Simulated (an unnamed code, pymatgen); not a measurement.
# From a powder pattern to the unit cell

The list is the powder pattern of one crystalline phase, taken with neutrons of λ = 2.41 Å. Its formula is MnCuPd.

Calculated pattern (pymatgen): kinematic powder neutron diffraction, constant wavelength, bound coherent scattering lengths of natural elements, Lorentz factor 1/(sin² θ cos θ), nuclear scattering alone, no thermal factor. In this Laue class inequivalent planes fall at the same angle; a line is named by one strong member, which may differ between radiations. Listed are lines of intensity 1 or more between 5° and 150°.

```tsv
2θ (°)	I
22.084	100.0
45.047	31.2
62.169	50.2
66.827	86.8
70.142	12.3
80.015	63.4
100.014	7.8
101.154	60.1
126.826	27.6
132.280	63.9
134.993	73.4
146.533	18.2
```

Find the lattice, the cell and the symmetry.

The lines index on hexagonal axes, where 1/d² = 4(h² + hk + k²)/(3a²) + l²/c². Least squares over the listed lines gives 4/(3a²) = 0.183581 and 1/c² = 0.025264 Å⁻².

```
 2θ (°)  1/d² obs  hkl  1/d² calc
 22.084   0.02526  001    0.02526
 45.047   0.10106  002    0.10106
 62.169   0.18358  100    0.18358
 66.827   0.20884  101    0.20885
 70.142   0.22738  003    0.22738
 80.015   0.28464  102    0.28464
100.014   0.40422  004    0.40423
101.154   0.41096  103    0.41096
126.826   0.55074  110    0.55074
132.280   0.57601  111    0.57601
134.993   0.58781  104    0.58781
146.533   0.63160  005    0.63160
```

Cell: a = 2.6950 Å, c = 6.2914 Å; volume 39.6 Å³.

In the true structure no condition holds for general hkl: the lattice is primitive. The space group sets no further condition on zones or rows. Absences alone leave P3, P-3, P312, P321, P3m1, P31m, P-31m, P-3m1, P6, P-6, P6/m, P622, P6mm, P-6m2, P-62m and P6/mmm; intensities must choose among them.

In the model, 1 formula unit of MnCuPd fills the cell, 13.2 Å³ a site, density 9.44 g/cm³.

The structure behind the pattern is MnCuPd in P3m1 (no. 156):

| site | atom | x | y | z |
| --- | --- | --- | --- | --- |
| 1a | Pd | 0 | 0 | 0.3315 |
| 1b | Cu | 1/3 | 2/3 | 0.9908 |
| 1c | Mn | 2/3 | 1/3 | 0.6709 |

A made-up structure: cell and coordinates come from a PBEsol relaxation of a made-up starting structure.

What the underlying runs cost (MnCuPd), all on 4 threads of Intel Xeon Platinum 8581C at 2.30GHz (Emerald Rapids), shared host:

| program | run | level | atoms | k-mesh | cutoff | wall time |
| --- | --- | --- | --- | --- | --- | --- |
| pymatgen | neutron powder pattern | – | – | – | – | 0.91 s |
| unnamed code | cell relaxation | PBEsol, spin-polarised | 3 | 12×12×4 | 420 eV | 27 s |

[Logs are printed without paths, hosts, clocks, repeated set-up lines and the standing remarks that a program may print on its own settings, such as how far it seeks lower states.]

[A formula made up here can match a known compound.]
